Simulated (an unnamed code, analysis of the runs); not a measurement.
# linear Li chain: one bond drawn out, part 4 of 5

Wanted: the passage from contact to tunnelling in a linear Li chain.

unnamed code; DFT PBE, plane waves, PAW; relaxation of a chain's period (the session's first sound run).

So far, conductance of the junction (G₀): step 4 (the open system, stretch of the bond -0.2 Å, k-mesh 1×1×4) 0.997; step 5 (stretch of the bond 0.3 Å) 0.991; step 7 (stretch of the bond 0.7 Å) 0.944; step 8 (stretch of the bond 1.2 Å, k-mesh 1×1×3) 0.829; step 9 (stretch of the bond 1.8 Å, k-mesh 1×1×3) 0.622.

### 10. Conductance and thermopower from T(E)

This step: Landauer integrals over the computed T(E), interpolated linearly between its energies (analysis of the runs above).

Numbers from this step:

- conductance at 300 K, interpolated from T(E): 0.6214 G₀
- thermopower at 300 K: 0.02530 μV/K
- Lorenz number over L0: 0.9789

T(E) held rigid; rough near sharp steps of T(E). Conductance at 300 K against shift of the leads' level:

```
shift of the leads' level (eV)  conductance at 300 K (G₀)
                        -0.800                     0.0100
                        -0.700                      0.101
                        -0.600                      0.213
                        -0.450                      0.337
                        -0.350                      0.401
                        -0.250                      0.485
                        -0.150                      0.570
                        -0.050                      0.617
                         0.100                      0.606
                         0.200                      0.584
                         0.300                      0.576
                         0.400                      0.591
                         0.500                      0.624
                         0.600                      0.672
                         0.750                      0.755
                         0.850                      0.814
                         0.950                      0.875
                         1.050                      0.935
                         1.150                      0.982
                         1.300                      0.857
                         1.400                      0.221
                         1.500                    0.00664
```

T(E) held rigid; rough near sharp steps of T(E). Table of thermopower at 300 K by shift of the leads' level:

```
shift of the leads' level (eV)  thermopower at 300 K (μV/K)
                        -0.800                         -282
                        -0.700                        -86.8
                        -0.600                        -34.5
                        -0.450                        -14.1
                        -0.350                        -13.4
                        -0.250                        -13.5
                        -0.150                        -8.93
                        -0.050                        -2.55
                         0.100                         2.69
                         0.200                         2.09
                         0.300                       -0.386
                         0.400                        -3.06
                         0.500                        -4.88
                         0.600                        -5.66
                         0.750                        -5.60
                         0.850                        -5.36
                         0.950                        -5.12
                         1.050                        -4.42
                         1.150                        -1.83
                         1.300                         30.5
                         1.400                          184
                         1.500                          493
```

The two levels move by half the bias each and T(E) is held rigid. Current from the zero-bias T(E) against bias:

```
bias (V)  current from the zero-bias T(E) (μA)
   0.000                                     0
   0.100                                  4.80
   0.200                                  9.53
   0.300                                  14.1
   0.400                                  18.5
   0.500                                  22.8
   0.600                                  26.8
   0.700                                  30.7
   0.800                                  34.4
   0.900                                  38.1
   1.000                                  41.7
   1.100                                  45.3
   1.200                                  48.7
   1.300                                  52.1
   1.400                                  55.4
   1.500                                  58.5
   1.600                                  61.6
   1.700                                  64.7
   1.800                                  67.9
   1.900                                  71.3
   2.000                                  74.7
```

The thermopower is 0.0253 μV/K. The Lorenz ratio is 0.98, where the Wiedemann-Franz law gives 1. Moving the level by up to 0.1 eV either way gives -5.7 to 2.7 μV/K.

### 11. Transmission between the leads, stretch of the bond 2.5 Å, k-mesh 1×1×3

This step: DFT PBE, plane waves, PAW; transmission of a junction in a chain (unnamed code).

The bond is now opened by 2.5 Å, the other bonds kept.

The cell differs from the one that the last finished run ended in (c 40.948 → 41.648 Å).

input.yaml reads:

```yaml
crystal:
  lattice:
    - [7.5, 0.0, 0.0]
    - [0.0, 7.5, 0.0]
    - [0.0, 0.0, 41.6483893765]
  atoms:
    - { symbol: Li, position: [0.5, 0.5, 0.0] }
    - { symbol: Li, position: [0.5, 0.5, 0.072305667] }
    - { symbol: Li, position: [0.5, 0.5, 0.144611334] }
    - { symbol: Li, position: [0.5, 0.5, 0.216917001] }
    - { symbol: Li, position: [0.5, 0.5, 0.289222667] }
    - { symbol: Li, position: [0.5, 0.5, 0.361528334] }
    - { symbol: Li, position: [0.5, 0.5, 0.493860332] }
    - { symbol: Li, position: [0.5, 0.5, 0.566165999] }
    - { symbol: Li, position: [0.5, 0.5, 0.638471666] }
    - { symbol: Li, position: [0.5, 0.5, 0.710777333] }
    - { symbol: Li, position: [0.5, 0.5, 0.783082999] }
    - { symbol: Li, position: [0.5, 0.5, 0.855388666] }
    - { symbol: Li, position: [0.5, 0.5, 0.927694333] }
kpoints:
  mp_grid: { grid: [1, 1, 3] }
scf:
  occupations: { method: fermi_dirac, width: 0.05 }
hamiltonian:
  xc: pbe
output:
  transmission:
    e_range: [-2, 2]
    de: 0.035
    kmesh: [1, 1]
    reduced_basis: true
    leads: [[12, 0]]
  dos: { projected: true, e_range: [-4, 3] }
  write_potential: true
  write_density: true
  volumetric_format: npy
```

Launch:

```sh
$ dft run input.yaml --threads 4 --pin off --max-ram 8192MiB --backend cpu --events-out ev --progress --plain --runs-dir out
```

Numbers of over 12 decimals in the logs are rounded to 6 here.

What it wrote:

```text
[...]
Crystal: 13 atoms, lattice volume = 2342.722 Å³
Basis set: ecut = 420 eV, 45795 PW (Γ)
Bands: 33, of which v1, the nominal top of the filled ones, is band 20 counted from 1 (19 counted from 0)
Symmetry: 16 space group operations
[...]
k-points: 2 of 3
[...]
basis      : 497 plane waves across, 52 finite elements along
  points     : 1, standing for a mesh of 1 x 1
[...]
filled         : 4.1 meV over the level at which it is neutral
    channels       : 1.000000e0 a spin
[...]
junction   : crystal 0 to crystal 0, -1.51 to 37.13 Å
    transmission   : 3.594440e-1 a spin
[...]
conductance    : 4.8906e13 S/m² at 300 K (4.8864e13 on every other energy)
[...]
resistance     : 1.3188e-2 Ω µm² beyond half of each lead's own
[key lines of the parts left out:]
SCF converged after 9 iterations
Free energy (F): -2648.127096 eV
Fermi energy:    -2.767713 eV
```

Elapsed: 17 s, on 4 threads of AMD EPYC 9R14 (Zen 4), shared host; peak memory 1.8 GiB.

Transmission, one spin against energy, zero at the Fermi level:

```
energy (eV)  transmission, one spin
     -2.000                       0
     -1.895                       0
     -1.790                       0
     -1.685                       0
     -1.615                       0
     -1.510                       0
     -1.405                       0
     -1.300                       0
     -1.195                       0
     -1.090                       0
     -0.985                       0
     -0.915                       0
     -0.810                       0
     -0.705                  0.0359
     -0.600                  0.0826
     -0.495                   0.129
     -0.390                   0.163
     -0.285                   0.213
     -0.215                   0.262
     -0.110                   0.335
     -0.005                   0.359
      0.100                   0.341
      0.205                   0.317
      0.310                   0.312
      0.415                   0.328
      0.485                   0.351
      0.590                   0.399
      0.695                   0.460
      0.800                   0.531
      0.905                   0.614
      1.010                   0.715
      1.115                   0.836
      1.185                   0.920
      1.290                   1.000
      1.395                       0
      1.500                       0
      1.605                       0
      1.710                       0
      1.815                  0.0824
      1.885                   0.202
```

The conductance is 0.355 G₀, with 1 channel a spin open in the lead. The conductance is 0.57 times that of the last run that gave one. The lead's Hamiltonian steps by 5.9 meV, which the program lets pass, though it counts in the error estimate.

### 12. Transmission between the leads, stretch of the bond 3.3 Å, k-mesh 1×1×3

The bond is now opened by 3.3 Å, the other bonds kept.

The cell differs from the one that the last finished run ended in (c 41.648 → 42.448 Å).

input.yaml, the sections that differ from step 11:

```yaml
crystal:
  lattice:
    - [7.5, 0.0, 0.0]
    - [0.0, 7.5, 0.0]
    - [0.0, 0.0, 42.4483893765]
  atoms:
    - { symbol: Li, position: [0.5, 0.5, 0.0] }
    - { symbol: Li, position: [0.5, 0.5, 0.070942964] }
    - { symbol: Li, position: [0.5, 0.5, 0.141885928] }
    - { symbol: Li, position: [0.5, 0.5, 0.212828893] }
    - { symbol: Li, position: [0.5, 0.5, 0.283771857] }
    - { symbol: Li, position: [0.5, 0.5, 0.354714821] }
    - { symbol: Li, position: [0.5, 0.5, 0.503399251] }
    - { symbol: Li, position: [0.5, 0.5, 0.574342215] }
    - { symbol: Li, position: [0.5, 0.5, 0.645285179] }
    - { symbol: Li, position: [0.5, 0.5, 0.716228143] }
    - { symbol: Li, position: [0.5, 0.5, 0.787171107] }
    - { symbol: Li, position: [0.5, 0.5, 0.858114072] }
    - { symbol: Li, position: [0.5, 0.5, 0.929057036] }
# kpoints, scf, hamiltonian, output: as in step 11
```

What it wrote:

```text
[...]
Crystal: 13 atoms, lattice volume = 2387.722 Å³
Basis set: ecut = 420 eV, 46741 PW (Γ)
Bands: 33, of which v1, the nominal top of the filled ones, is band 20 counted from 1 (19 counted from 0)
Symmetry: 16 space group operations
[...]
k-points: 2 of 3
[...]
basis      : 497 plane waves across, 53 finite elements along
  points     : 1, standing for a mesh of 1 x 1
[...]
filled         : 4.1 meV over the level at which it is neutral
    channels       : 1.000000e0 a spin
[...]
junction   : crystal 0 to crystal 0, -1.51 to 37.93 Å
    transmission   : 1.386695e-1 a spin
[...]
conductance    : 1.8796e13 S/m² at 300 K (1.8775e13 on every other energy)
[...]
resistance     : 4.5944e-2 Ω µm² beyond half of each lead's own
[key lines of the parts left out:]
SCF converged after 9 iterations
Free energy (F): -2648.096877 eV
Fermi energy:    -2.757224 eV
```

Elapsed: 19 s, on 4 threads; peak memory 1.8 GiB.

The transmission, one spin by energy, zero at the Fermi level:

energy (eV), transmission, one spin and a bar:
```
   -2.000      0.000 
   -1.790      0.000 
   -1.615      0.000 
   -1.405      0.000 
   -1.195      0.000 
   -0.985      0.000 
   -0.810      0.000 
   -0.600      0.024 #
   -0.390      0.051 ##
   -0.215      0.090 ###
   -0.005      0.139 ####
    0.205      0.120 ####
    0.415      0.127 ####
    0.590      0.165 #####
    0.800      0.247 ########
    1.010      0.385 ############
    1.185      0.602 ###################
    1.360      0.937 ##############################
    1.395      0.000 
    1.605      0.000 
    1.815      0.027 #
```

The conductance is 0.136 G₀, with 1 channel a spin open in the lead. The conductance is 0.38 times that of the last run that gave one. The lead's Hamiltonian steps by 6.7 meV, which the program lets pass, though it counts in the error estimate.

### 13. The open system, stretch of the bond 4.2 Å, k-mesh 1×1×3

The bond is now opened by 4.2 Å, the other bonds kept.

The cell differs from the one that the last finished run ended in (c 42.448 → 43.348 Å).

input.yaml, the sections that differ from step 12:

```yaml
crystal:
  lattice:
    - [7.5, 0.0, 0.0]
    - [0.0, 7.5, 0.0]
    - [0.0, 0.0, 43.3483893765]
  atoms:
    - { symbol: Li, position: [0.5, 0.5, 0.0] }
    - { symbol: Li, position: [0.5, 0.5, 0.069470045] }
    - { symbol: Li, position: [0.5, 0.5, 0.13894009] }
    - { symbol: Li, position: [0.5, 0.5, 0.208410135] }
    - { symbol: Li, position: [0.5, 0.5, 0.277880181] }
    - { symbol: Li, position: [0.5, 0.5, 0.347350226] }
    - { symbol: Li, position: [0.5, 0.5, 0.513709684] }
    - { symbol: Li, position: [0.5, 0.5, 0.583179729] }
    - { symbol: Li, position: [0.5, 0.5, 0.652649774] }
    - { symbol: Li, position: [0.5, 0.5, 0.722119819] }
    - { symbol: Li, position: [0.5, 0.5, 0.791589865] }
    - { symbol: Li, position: [0.5, 0.5, 0.86105991] }
    - { symbol: Li, position: [0.5, 0.5, 0.930529955] }
# kpoints, scf, hamiltonian, output: as in step 12
```

What it wrote:

```text
[...]
Crystal: 13 atoms, lattice volume = 2438.347 Å³
Basis set: ecut = 420 eV, 47777 PW (Γ)
Bands: 33, of which v1, the nominal top of the filled ones, is band 20 counted from 1 (19 counted from 0)
Symmetry: 16 space group operations
[...]
k-points: 2 of 3
[...]
basis      : 497 plane waves across, 54 finite elements along
  points     : 1, standing for a mesh of 1 x 1
[...]
filled         : 4.0 meV over the level at which it is neutral
    channels       : 1.000000e0 a spin
[...]
junction   : crystal 0 to crystal 0, -1.51 to 38.83 Å
    transmission   : 3.818631e-2 a spin
[...]
conductance    : 5.1722e12 S/m² at 300 K (5.1664e12 on every other energy)
[...]
resistance     : 1.8608e-1 Ω µm² beyond half of each lead's own
[key lines of the parts left out:]
SCF converged after 9 iterations
Free energy (F): -2648.086655 eV
Fermi energy:    -2.750716 eV
```

The job ended after 19 s (4 threads; peak memory 1.8 GiB; 66 s of CPU time).

The transmission, one spin by energy, zero at the Fermi level:

```
energy (eV)  transmission, one spin
     -2.000                       0
     -1.895                       0
     -1.790                       0
     -1.685                       0
     -1.615                       0
     -1.510                       0
     -1.405                       0
     -1.300                       0
     -1.195                       0
     -1.090                       0
     -0.985                       0
     -0.915                       0
     -0.810                       0
     -0.705                 0.00216
     -0.600                 0.00532
     -0.495                 0.00899
     -0.390                  0.0120
     -0.285                  0.0170
     -0.215                  0.0229
     -0.110                  0.0333
     -0.005                  0.0382
      0.100                  0.0364
      0.205                  0.0339
      0.310                  0.0342
      0.415                  0.0379
      0.485                  0.0424
      0.590                  0.0525
      0.695                  0.0669
      0.800                  0.0863
      0.905                   0.113
      1.010                   0.151
      1.115                   0.209
      1.185                   0.265
      1.290                   0.376
      1.325                   0.405
      1.395                       0
      1.500                       0
      1.605                       0
      1.710                       0
      1.815                 0.00654
      1.885                  0.0164
```

The conductance is 0.0375 G₀, with 1 channel a spin open in the lead. The conductance is 0.28 times that of the last run that gave one. The lead's Hamiltonian steps by 7.0 meV, which the program lets pass, though it counts in the error estimate.

### 14. Comparing the runs

Times are for 4 threads of AMD EPYC 9R14 (Zen 4), shared host. The series side by side:

```
no.  stretch of the bond (Å)  conductance at 300 K (G₀)  time  memory (GiB)
  1                     -0.2                     0.9966  14 s           2.1
  2                      0.3                     0.9906  13 s           2.1
  3                      0.7                     0.9444  15 s           2.1
  4                      1.2                     0.8287  15 s           1.7
  5                      1.8                     0.6218  15 s           1.8
  6                      2.5                     0.3551  17 s           1.8
  7                      3.3                     0.1365  19 s           1.8
  8                      4.2                    0.03755  19 s           1.8
```

The runs together. Transmission against energy, zero at the Fermi level:

```
energy (eV)   -0.2    0.3    1.2    1.8     3.3      4.2
     -2.000      0      0      0      0       0        0
     -1.790      0      0      0      0       0        0
     -1.615      0      0      0      0       0        0
     -1.405      0      0      0      0       0        0
     -1.195      0      0      0      0       0        0
     -0.985      0      0      0      0       0        0
     -0.810      0      0      0      0       0        0
     -0.600  0.973  0.938  0.440  0.215  0.0238  0.00532
     -0.390  0.989  0.973  0.635  0.372  0.0507   0.0120
     -0.215  0.994  0.985  0.761  0.519  0.0905   0.0229
     -0.005  0.997  0.991  0.831  0.626   0.139   0.0382
      0.205  0.996  0.990  0.805  0.581   0.120   0.0339
      0.415  0.997  0.990  0.813  0.592   0.127   0.0379
      0.590  0.998  0.993  0.858  0.666   0.165   0.0525
      0.800  0.999  0.997  0.923  0.784   0.247   0.0863
      1.010  1.000  1.000  0.979  0.912   0.385    0.151
      1.045  1.000  1.000  0.987  0.933   0.418    0.167
      1.080  1.000  1.000  0.993  0.954   0.456    0.187
      1.150  1.000  1.000  1.000  0.988   0.548    0.235
      1.185  0.999  0.999  0.998  0.998   0.602    0.265
      1.395      0      0      0      0       0        0
      1.605      0      0      0      0       0        0
      1.815   1.65   1.46  0.378  0.189  0.0272  0.00654
```

### 15. The trend

This step: exponential fit of the tunnelling conductance (analysis of the runs above).

A straight line through the logarithm tests for exponential decay.

Table of conductance of the junction by stretch of one bond:

```
stretch of one bond (Å)  conductance of the junction (G₀)
                  1.800                             0.622
                  2.500                             0.355
                  3.300                             0.136
                  4.200                            0.0375
```

Least-squares line through the logarithm of the conductance of the junction (ln values against stretch of one bond). The fit:

```
slope  intercept  r.m.s. residual  points
-1.18      1.785           0.1239       4
```

By hand, from the two widest gaps: β = ln(0.136 / 0.0375) / 0.9 Å = 1.43 per Å. With G ∝ exp(−2κd), κ = 0.717 Å⁻¹, and a flat barrier of ħ²κ²/2m = 3.81 eV·Å² × κ² = 1.96 eV would give it.

(Continued in part 5 of 5.)

[Logs are printed without paths, hosts, clocks, repeated set-up lines and the standing remarks that a program may print on its own settings, such as how far it seeks lower states.]

[Hosts, paths, dates, database ids (printed as entryN), source tags and the programs' standing remarks are cut or masked in the printed files.]
